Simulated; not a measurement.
## Simulated STM of Zr(0001)-c(4x2)-Ag, fcc site

Aim: Tersoff-Hamann images and vacuum spectra of Zr(0001)-c(4x2)-Ag, fcc site.

Program: an electronic-structure code. Level of theory: plane-wave DFT, LDA, built-in PAW, in the first sound run; inputs show where later runs differ. Results are calculated unless marked as measured.

## Step 1: The starting structure

The cell holds 17 atoms: 16 Zr and 1 Ag. Its edges and angles: a = 6.460 Å, b = 5.595 Å, c = 27.396 Å, α = 90.0°, β = 90.0°, γ = 90.0°. Vacuum lies along c.

## Step 2: Relaxation

The structure is relaxed first, because levels and dipoles at a surface follow the positions of the outer atoms.

File input.yaml:

```yaml
crystal:
  lattice:
    - [6.46, 0.0, 0.0]
    - [0.0, 5.5945241084, 0.0]
    - [0.0, 0.0, 27.3961377752]
  atoms:
    - { symbol: Zr, position: [0.0, 0.33333333, 0.3102627118] }
    - { symbol: Zr, position: [0.25, 0.83333333, 0.3102627118] }
    - { symbol: Zr, position: [0.5, 0.33333333, 0.3102627118] }
    - { symbol: Zr, position: [0.75, 0.83333333, 0.3102627118] }
    - { symbol: Zr, position: [0.0, 0.0, 0.4041699268] }
    - { symbol: Zr, position: [0.25, 0.5, 0.4041699268] }
    - { symbol: Zr, position: [0.5, 0.0, 0.4041699268] }
    - { symbol: Zr, position: [0.75, 0.5, 0.4041699268] }
    - { symbol: Zr, position: [0.0, 0.33333333, 0.4980771418] }
    - { symbol: Zr, position: [0.25, 0.83333333, 0.4980771418] }
    - { symbol: Zr, position: [0.5, 0.33333333, 0.4980771418] }
    - { symbol: Zr, position: [0.75, 0.83333333, 0.4980771418] }
    - { symbol: Zr, position: [0.0, 0.0, 0.5919843568] }
    - { symbol: Zr, position: [0.25, 0.5, 0.5919843568] }
    - { symbol: Zr, position: [0.5, 0.0, 0.5919843568] }
    - { symbol: Zr, position: [0.75, 0.5, 0.5919843568] }
    - { symbol: Ag, position: [0.25, 0.1666666667, 0.6897372882] }
kpoints:
  mp_grid: { grid: [5, 5, 1] }
hamiltonian:
  xc: lda
scf:
  occupations: { method: fermi_dirac, width: 0.1 }
  convergence: { dr2_threshold: 1.0e-08 }
efield:
  axis: 3
  dipole_correction: true
  ramp_position: 0.97
  ramp_width: 0.06
relax:
  f_tol: 0.015
  max_steps: 90
  constraints: [{ sites: [0, 1, 2, 3, 4, 5, 6, 7] }]
output:
  write_potential: true
  write_density: true
  volumetric_format: npy
```

On the command line:

```sh
$ dft run input.yaml --threads 4 --pin off --max-ram 6144MiB --backend cpu --events-out ev --progress --plain --runs-dir out
```

Numbers of over 12 decimals in the logs are rounded to 6 here.

Output:

```text
Engine: dft, x86_64-unknown-linux-gnu
Pseudopotentials: kind: paw
Pseudopotential: Zr, paw, valence charge 12, recommended cutoff 420 eV (normal), Zr.paw
Pseudopotential: Ag, paw, valence charge 19, recommended cutoff 420 eV (normal), Ag.paw
Functional definition: SPW92
  exchange = slater_x
  correlation = pw_c
Crystal: 17 atoms, lattice volume = 990.114 Å³
Basis set: ecut = 420 eV, 19389 PW (Γ)
Bands: 127, of which v1, the nominal top of the filled ones, is band 106 counted from 1 (105 counted from 0)
Symmetry: 2 space group operations
Space group: Pm (ITA 6), of the structure as read, at distance tolerance 1.0e-4 Å
k-points: 9 of 25 (time reversal used)
Non-local potential: Zr, projectors of the file, l = 0: 3, l = 1: 2, l = 2: 2, l = 3: 2
Non-local potential: Ag, projectors of the file, l = 0: 3, l = 1: 2, l = 2: 2, l = 3: 1
PAW form: soft (Blöchl's): semilocal exchange-correlation on the pseudo side does not see the compensation charge
PAW frozen core: Zr, regenerated for the run's functional, and the local potential with it (the file was generated under x = pbe(κ = 0.804, μ = 0.219515), c = pbe(β = 0.066725))
PAW frozen core: Ag, regenerated for the run's functional, and the local potential with it (the file was generated under x = pbe(κ = 0.804, μ = 0.219515), c = pbe(β = 0.066725))
PAW one-centre angular grid: Zr, 590 points (default); XC on 64 Gauss nodes
PAW one-centre angular grid: Ag, 590 points (default); XC on 64 Gauss nodes
Initial density: superposition of atomic densities (neutral atoms: chi_scale 0, normalization atom), corrected by the library's trained network
Initial wavefunctions: pseudopotential atomic-orbital guess
Functional: x = slater, c = lda
SCF iter   1: F=—  HF=-72688.267403 eV  |F-HF|=—  |Δ(HF+E_count)|=         —  Δρ=5.79e-3  dr2=3.42e0  ethr=1.77e-3  p=0.120 e·Å  D=2.20e-2 V/Å  ΔV_dip=-0.60 eV  dr2_dipole=8.14e-1  V_vac-E_F(+/−)=3.83/4.44 eV  ⟨swp⟩=10.1  Hψ=5468  notcnv=0
efield: sawtooth ramp at fractional position 0.9700 (set: `efield.ramp_position`, or a place that a band, a saddle search or an elastic batch's reference lends), width 0.0600; the density the first Hamiltonian is built on has a dipole p = 0.120 e·Å; the dipole correction subtracts the counter field D = 2.20e-2 V/Å, which shifts the + side's vacuum level by -0.60 eV against the − side's; the planar-averaged density in the ramp window peaks in size at 4.8e-5 e/Å³
preconditioner: auto → LDOS  [metal: Δε(μ)=0.009 eV  Ē_g=2.586 eV  σ=0.100 eV  W_gap=0.02  n_scr=148 (ndim 8)  ℏωp=10.2 eV  f_vac=0.523  D(μ)=27.70/eV (n_scr^D=170)  β→1.0]
SCF iter   2: F=—  HF=-72688.186249 eV  |F-HF|=—  |Δ(HF+E_count)|=   8.12e-2  Δρ=2.20e-3  dr2=8.50e-2  ethr=1.62e-3  p=0.021 e·Å  D=3.89e-3 V/Å  ΔV_dip=-0.11 eV  dr2_dipole=7.61e-5  V_vac-E_F(+/−)=4.27/4.38 eV  ⟨swp⟩=2.4  Hψ=1572  notcnv=0
SCF iter   3: F=—  HF=-72688.182720 eV  |F-HF|=—  |Δ(HF+E_count)|=   3.53e-3  Δρ=1.75e-3  dr2=4.04e-2  ethr=4.03e-5  p=0.056 e·Å  D=1.03e-2 V/Å  ΔV_dip=-0.28 eV  dr2_dipole=3.09e-3  V_vac-E_F(+/−)=4.12/4.40 eV  ⟨swp⟩=3.0  Hψ=2269  notcnv=0
SCF iter   4: F=—  HF=-72688.173444 eV  |F-HF|=—  |Δ(HF+E_count)|=   9.28e-3  Δρ=2.85e-4  dr2=3.13e-3  ethr=1.92e-5  p=0.044 e·Å  D=8.05e-3 V/Å  ΔV_dip=-0.22 eV  dr2_dipole=3.27e-4  V_vac-E_F(+/−)=4.18/4.40 eV  ⟨swp⟩=2.0  Hψ=2098  notcnv=0
SCF iter   5: F=—  HF=-72688.173255 eV  |F-HF|=—  |Δ(HF+E_count)|=   1.89e-4  Δρ=1.16e-4  dr2=1.44e-4  ethr=1.48e-6  p=0.041 e·Å  D=7.48e-3 V/Å  ΔV_dip=-0.20 eV  dr2_dipole=1.35e-6  V_vac-E_F(+/−)=4.19/4.40 eV  ⟨swp⟩=2.2  Hψ=1625  notcnv=0
SCF iter   6: F=—  HF=-72688.173248 eV  |F-HF|=—  |Δ(HF+E_count)|=   6.59e-6  Δρ=2.91e-5  dr2=1.93e-5  ethr=6.82e-8  p=0.041 e·Å  D=7.51e-3 V/Å  ΔV_dip=-0.21 eV  dr2_dipole=1.79e-8  V_vac-E_F(+/−)=4.19/4.40 eV  ⟨swp⟩=3.2  Hψ=2349  notcnv=0
SCF iter   7: F=—  HF=-72688.173254 eV  |F-HF|=—  |Δ(HF+E_count)|=   5.18e-6  Δρ=8.53e-6  dr2=2.34e-6  ethr=9.14e-9  p=0.041 e·Å  D=7.50e-3 V/Å  ΔV_dip=-0.21 eV  dr2_dipole=4.43e-10  V_vac-E_F(+/−)=4.19/4.40 eV  ⟨swp⟩=2.2  Hψ=2164  notcnv=0
SCF iter   8: F=—  HF=-72688.173373 eV  |F-HF|=—  |Δ(HF+E_count)|=   1.19e-4  Δρ=2.53e-6  dr2=1.71e-7  ethr=1.11e-9  p=0.041 e·Å  D=7.51e-3 V/Å  ΔV_dip=-0.21 eV  dr2_dipole=1.61e-9  V_vac-E_F(+/−)=4.19/4.40 eV  ⟨swp⟩=2.6  Hψ=1742  notcnv=0
SCF iter   9: F=—  HF=-72688.173373 eV  |F-HF|=—  |Δ(HF+E_count)|=   1.72e-8  Δρ=8.72e-7  dr2=2.12e-8  ethr=8.09e-11  p=0.041 e·Å  D=7.51e-3 V/Å  ΔV_dip=-0.21 eV  dr2_dipole=1.81e-9  V_vac-E_F(+/−)=4.19/4.40 eV  ⟨swp⟩=3.8  Hψ=2566  notcnv=0
SCF iter  10: F=-72688.173373 eV  HF=-72688.173373 eV  |F-HF|=2.27e-9  |Δ(HF+E_count)|=   2.46e-9  Δρ=3.40e-7  dr2=3.26e-9  ethr=4.74e-12  p=0.041 e·Å  D=7.51e-3 V/Å  ΔV_dip=-0.21 eV  dr2_dipole=2.32e-10  V_vac-E_F(+/−)=4.19/4.40 eV  ⟨swp⟩=9.9  Hψ=7817  notcnv=0
SCF 1 converged in 10 iterations: F = -72688.173373 eV  dr2 = 3.26e-9
  greatest PAW one-centre occupation: 1.002 electrons in one spin orbital (limit 2), on the Ag atom at site 16 (counted from 0), in its partial waves of l = 0
relax step   1: F+E_penalty+E_count = -72688.17337285 eV  Δ(F+E_penalty+E_count) = +0.000e0 eV  max|allowed force component| = 1.720e0 eV/Å  Δτ_max = 0.0000 Å  (10 SCF iters, accepted)
Initial density: handed on by an earlier stage of this run
Initial wavefunctions: those handed on with the density
iter 1 solved again at ethr=5.36e-4 eV; its pass at ethr=3.10e-3 eV (dr2=1.13e0 eV) is discarded
SCF iter   1: F=—  HF=-72688.681035 eV  |F-HF|=—  |Δ(HF+E_count)|=         —  Δρ=3.79e-3  dr2=1.39e0  ethr=5.36e-4  p=0.041 e·Å  D=7.51e-3 V/Å  ΔV_dip=-0.21 eV  dr2_dipole=1.45e-1  V_vac-E_F(+/−)=4.19/4.40 eV  ⟨swp⟩=1.2  Hψ=3388  notcnv=0
efield: sawtooth ramp at fractional position 0.9700 (set: `efield.ramp_position`, or a place that a band, a saddle search or an elastic batch's reference lends), width 0.0600; the density the first Hamiltonian is built on has a dipole p = 0.041 e·Å; the dipole correction subtracts the counter field D = 7.51e-3 V/Å, which shifts the + side's vacuum level by -0.21 eV against the − side's; the planar-averaged density in the ramp window peaks in size at 4.7e-7 e/Å³
eigensolver tolerance schedule calibrated: the retry pair's looser diagonalisation under-reported the residual by θ = 0.18 (0.24/decade); ethr = c·dr2/N_el runs at the constant in force after the calibration composes with the one it found (an armed cap, an earlier calibration), c = 1.7e-2
[...]
relax step   6: F+E_penalty+E_count = -72689.15852736 eV  Δ(F+E_penalty+E_count) = -1.851e-2 eV  max|allowed force component| = 8.109e-2 eV/Å  Δτ_max = 0.1075 Å  (9 SCF iters, accepted)
[...]
relax step   7: F+E_penalty+E_count = -72689.16149470 eV  Δ(F+E_penalty+E_count) = -2.967e-3 eV  max|allowed force component| = 1.025e-1 eV/Å  Δτ_max = 0.0986 Å  (10 SCF iters, accepted)
[...]
relax step   8: F+E_penalty+E_count = -72689.16489540 eV  Δ(F+E_penalty+E_count) = -3.401e-3 eV  max|allowed force component| = 4.550e-2 eV/Å  Δτ_max = 0.0388 Å  (9 SCF iters, accepted)
SCF iter   1: F=—  HF=-72689.165252 eV  |F-HF|=—  |Δ(HF+E_count)|=         —  Δρ=1.68e-4  dr2=7.14e-4  ethr=5.60e-6  p=0.035 e·Å  D=6.32e-3 V/Å  ΔV_dip=-0.17 eV  dr2_dipole=1.47e-5  V_vac-E_F(+/−)=4.23/4.40 eV  ⟨swp⟩=2.0  Hψ=1851  notcnv=0
efield: sawtooth ramp at fractional position 0.9700 (set: `efield.ramp_position`, or a place that a band, a saddle search or an elastic batch's reference lends), width 0.0600; the density the first Hamiltonian is built on has a dipole p = 0.035 e·Å; the dipole correction subtracts the counter field D = 6.32e-3 V/Å, which shifts the + side's vacuum level by -0.17 eV against the − side's; the planar-averaged density in the ramp window peaks in size at 5.4e-7 e/Å³
preconditioner: auto → LDOS  [metal: Δε(μ)=0.020 eV  Ē_g=2.805 eV  σ=0.100 eV  W_gap=0.05  n_scr=148 (ndim 8)  ℏωp=10.2 eV  f_vac=0.539  D(μ)=25.60/eV (n_scr^D=156)  β→1.0]
SCF iter   2: F=—  HF=-72689.165150 eV  |F-HF|=—  |Δ(HF+E_count)|=   1.02e-4  Δρ=8.72e-5  dr2=1.43e-4  ethr=3.39e-7  p=0.035 e·Å  D=6.34e-3 V/Å  ΔV_dip=-0.17 eV  dr2_dipole=1.09e-6  V_vac-E_F(+/−)=4.23/4.40 eV  ⟨swp⟩=2.1  Hψ=1783  notcnv=0
SCF iter   3: F=—  HF=-72689.165133 eV  |F-HF|=—  |Δ(HF+E_count)|=   1.67e-5  Δρ=2.74e-5  dr2=1.52e-5  ethr=6.78e-8  p=0.035 e·Å  D=6.32e-3 V/Å  ΔV_dip=-0.17 eV  dr2_dipole=2.20e-9  V_vac-E_F(+/−)=4.23/4.40 eV  ⟨swp⟩=2.1  Hψ=2184  notcnv=0
SCF iter   4: F=—  HF=-72689.165258 eV  |F-HF|=—  |Δ(HF+E_count)|=   1.25e-4  Δρ=6.13e-6  dr2=7.18e-7  ethr=7.22e-9  p=0.035 e·Å  D=6.32e-3 V/Å  ΔV_dip=-0.17 eV  dr2_dipole=5.73e-9  V_vac-E_F(+/−)=4.23/4.40 eV  ⟨swp⟩=2.9  Hψ=2274  notcnv=0
SCF iter   5: F=—  HF=-72689.165258 eV  |F-HF|=—  |Δ(HF+E_count)|=   8.57e-8  Δρ=1.83e-6  dr2=5.17e-8  ethr=3.40e-10  p=0.035 e·Å  D=6.32e-3 V/Å  ΔV_dip=-0.17 eV  dr2_dipole=1.04e-10  V_vac-E_F(+/−)=4.23/4.40 eV  ⟨swp⟩=2.4  Hψ=1626  notcnv=0
SCF iter   6: F=-72689.165258 eV  HF=-72689.165258 eV  |F-HF|=2.65e-9  |Δ(HF+E_count)|=   1.77e-8  Δρ=6.11e-7  dr2=7.45e-9  ethr=4.74e-12  p=0.035 e·Å  D=6.32e-3 V/Å  ΔV_dip=-0.17 eV  dr2_dipole=3.42e-11  V_vac-E_F(+/−)=4.23/4.40 eV  ⟨swp⟩=10.1  Hψ=8256  notcnv=0
SCF 9 converged in 6 iterations: F = -72689.165258 eV  dr2 = 7.45e-9
relax step   9: F+E_penalty+E_count = -72689.16525767 eV  Δ(F+E_penalty+E_count) = -3.623e-4 eV  max|allowed force component| = 6.832e-3 eV/Å  Δτ_max = 0.0059 Å  (6 SCF iters, accepted)
NSCF: frozen V_eff on 9 k-points
the band table was solved once a step of the walk had ended and its energy, with any forces and stress, was formed, with the checks that follow a solve (4607 applications of the Hamiltonian). They found nothing against the state; the energy, forces and stress were not computed again (output.eigenvalues in the input reference)
WARN: The output density's exchange-correlation potential varies sharply where the density is thin. Do not read a vacuum level from v_tot or v_xc, or from such a field of the output density. On a cell that repeats whose density bears no net charge and no dipole along the vacuum's axis use v_es (v_loc + v_h of the components); under efield.dipole_correction with no amplitude use v_es + v_field, which holds any externa [...]
SCF converged after 6 iterations
Free energy (F): -72689.165258 eV
Harris-Foulkes:  -72689.165258 eV  (|F-HF|=2.65e-9)
Internal energy: -72688.328358 eV  (E = F + TS)
E sigma→0 (E₀):  -72688.746808 eV
Entropy (-TS):   -0.836900 eV (-49.229 meV/atom)
Fermi energy:    2.915109 eV
Dipole field:    D = 0.006319 V/Å  (p = 0.034575 e·Å, saw-weighted, corrected)
Work function:   Φ+ = 4.2275 eV   Φ− = 4.4007 eV
Levels:          The Fermi level and band energies are counted from a zero that moves with the ramp; work functions are not
--- Per-component energies (eV) ---
  E_band       = -4171.311268
  E_kinetic    = 5847.352366
  E_local      = -198067.351792  (includes V_loc(G=0)·N_el)
  E_nonlocal   = 1449.516801
  E_hartree    = 95810.027891
  E_xc         = -2735.731461
  E_vxc        = -3264.143838  (∫ρ·V_xc dr)
  E_paw        = -49361.539869  (= ΣΔE_a)
  E_vpaw       = -1757.934709  (= ΣTr[D̂ρ^β])
  E_aug_tail   = 0.000625  (compensation charges beyond the density's cutoff)
  E_efield     = 0.000109  (sawtooth field / dipole correction)
  E_vefield    = 1.186516  (∫n·V_field dr)
  E_ewald      = 74362.745749
  E_core_change = 6.651222  (= ΣΔE_core)
  E_smearing   = -0.836900  (= −TS)
  E_closure    = 0.000000  (closes the sum)
  Σ components = -72689.165258   (vs F -72689.165258, Δ=0.00e0)
--- Forces (eV/Å), atoms counted from 1 ---
  atom   1  Zr     0.01023574    -0.00772652     0.76847416
  atom   2  Zr     0.00000000    -0.02418046     0.74632525
  atom   3  Zr    -0.01023574    -0.00772652     0.76847416
  atom   4  Zr     0.00000000     0.01810025     0.73801200
  atom   5  Zr    -0.06673359     0.04804602    -0.79668222
  atom   6  Zr     0.00000000    -0.01385862    -0.64680454
  atom   7  Zr     0.06673359     0.04804602    -0.79668222
  atom   8  Zr     0.00000000    -0.06163057    -0.78211971
  atom   9  Zr    -0.00148253    -0.00012733    -0.00284243
  atom  10  Zr     0.00000000     0.00034145     0.00010960
  atom  11  Zr     0.00148253    -0.00012733    -0.00284243
  atom  12  Zr     0.00000000     0.00418038     0.00442757
  atom  13  Zr     0.00167385    -0.00110047    -0.00454024
  atom  14  Zr     0.00000000     0.00081055     0.00226302
  atom  15  Zr    -0.00167385    -0.00110047    -0.00454024
  atom  16  Zr     0.00000000     0.00175218     0.00683167
  atom  17  Ag     0.00000000    -0.00366685     0.00169598
  max |Σ_I F_I| component: 4.41e-4 eV/Å
--- Band table (eV; the first three rows and the last of 9) ---
  k-point 0: bands = [... 102 lower, 2.6393, 2.8664, 3.0376, 3.1227, 3.1644, 3.1798, 3.1860, 3.4621, ... 17 higher]
  k-point 1: bands = [... 102 lower, 2.9441, 3.0274, 3.0836, 3.1419, 3.2229, 3.3082, 3.3827, 3.4062, ... 17 higher]
  k-point 2: bands = [... 102 lower, 2.8293, 2.9304, 3.0222, 3.0490, 3.0697, 3.2549, 3.3338, 3.4646, ... 17 higher]
  k-point 8: bands = [... 102 lower, 2.3424, 2.4636, 2.6324, 2.7005, 2.7961, 2.8325, 2.9532, 3.1117, ... 17 higher]
--- Relaxed structure (9 steps of the walk, 9 accepted, 0 SCFs on fresh bases) ---
  F+E_penalty+E_count = -72689.16525767 eV   max|allowed force component| = 6.832e-3 eV/Å
  atoms:
    - { symbol: Zr, position: [0.0, 0.33333333, 0.3102627118] }
    - { symbol: Zr, position: [0.25, 0.83333333, 0.3102627118] }
    - { symbol: Zr, position: [0.5, 0.33333333, 0.3102627118] }
    - { symbol: Zr, position: [0.75, 0.83333333, 0.3102627118] }
    - { symbol: Zr, position: [0.0, 0.0, 0.404170] }
    - { symbol: Zr, position: [0.25, 0.5, 0.404170] }
    - { symbol: Zr, position: [0.5, 0.0, 0.404170] }
    - { symbol: Zr, position: [0.75, 0.5, 0.404170] }
    - { symbol: Zr, position: [-0.00574306, 0.332311, 0.497905] }
    - { symbol: Zr, position: [0.25, 0.847321, 0.495161] }
    - { symbol: Zr, position: [0.505743, 0.332311, 0.497905] }
    - { symbol: Zr, position: [0.75, 0.816957, 0.496002] }
    - { symbol: Zr, position: [-0.00427865, -0.00590449, 0.583158] }
    - { symbol: Zr, position: [0.25, 0.514243, 0.582133] }
    - { symbol: Zr, position: [0.504279, -0.00590449, 0.583158] }
    - { symbol: Zr, position: [0.75, 0.496758, 0.587346] }
    - { symbol: Ag, position: [0.25, 0.178221, 0.656909] }
```

The job ended after 3.8 min (4 threads of Intel Xeon Platinum 8488C (Sapphire Rapids), shared host; peak memory 2.7 GiB; 15 min of CPU time).

Step by step:

```csv
step,energy less that of the first step (eV),largest force component (eV/Å)
1,0.0000,1.7197
2,-0.4152,1.5498
3,-0.6884,1.0972
4,-0.8532,0.4377
5,-0.9666,0.1871
6,-0.9852,0.0811
7,-0.9881,0.1025
8,-0.9915,0.0455
9,-0.9919,0.0068
```

The run keeps the 2 symmetry operations that it works with, so distortions that break them were not tested.

The atoms that moved most (Å):

```csv
atom,dx,dy,dz,length
Ag17,0.000,0.065,-0.899,0.902
Zr14,0.000,0.080,-0.270,0.281
Zr15,0.028,-0.033,-0.242,0.246
Zr13,-0.028,-0.033,-0.242,0.246
Zr16,0.000,-0.018,-0.127,0.128
Zr10,0.000,0.078,-0.080,0.112
Zr12,0.000,-0.092,-0.057,0.108
Zr11,0.037,-0.006,-0.005,0.038
```

Final coordinates:

```cif
data_structure
_symmetry_space_group_name_H-M 'P 1'
_symmetry_Int_Tables_number 1
_cell_length_a 6.4600
_cell_length_b 5.5945
_cell_length_c 27.3961
_cell_angle_alpha 90.000
_cell_angle_beta 90.000
_cell_angle_gamma 90.000
_cell_volume 990.11
loop_
_atom_site_label
_atom_site_type_symbol
_atom_site_fract_x
_atom_site_fract_y
_atom_site_fract_z
_atom_site_occupancy
Zr1 Zr 0.00000 0.33333 0.31026 1
Zr2 Zr 0.25000 0.83333 0.31026 1
Zr3 Zr 0.50000 0.33333 0.31026 1
Zr4 Zr 0.75000 0.83333 0.31026 1
Zr5 Zr 0.00000 0.00000 0.40417 1
Zr6 Zr 0.25000 0.50000 0.40417 1
Zr7 Zr 0.50000 0.00000 0.40417 1
Zr8 Zr 0.75000 0.50000 0.40417 1
Zr9 Zr 0.99426 0.33231 0.49791 1
Zr10 Zr 0.25000 0.84732 0.49516 1
Zr11 Zr 0.50574 0.33231 0.49791 1
Zr12 Zr 0.75000 0.81696 0.49600 1
Zr13 Zr 0.99572 0.99410 0.58316 1
Zr14 Zr 0.25000 0.51424 0.58213 1
Zr15 Zr 0.50428 0.99410 0.58316 1
Zr16 Zr 0.75000 0.49676 0.58735 1
Ag17 Ag 0.25000 0.17822 0.65691 1
```

Numbers from this step:

```
energy at zero smearing        : -72688.7468 eV
work function, upper face      : 4.228 eV
work function, lower face      : 4.401 eV
dipole along the normal        : 0.03458 e·Å
step between the vacuum levels : -0.1731 eV
```

The relaxation took 9 steps and lowered the energy by 0.99 eV; the largest force on the free atoms ends at 0.0068 eV/Å.

The work function of the upper face is 4.23 eV.

(Continued in part 2 of 3.)

[Logs are printed without paths, hosts, clocks, repeated set-up lines and the standing remarks that a program may print on its own settings, such as how far it seeks lower states.]

[Hosts, paths, dates, database ids (printed as entryN), source tags and the programs' standing remarks are cut or masked in the printed files.]
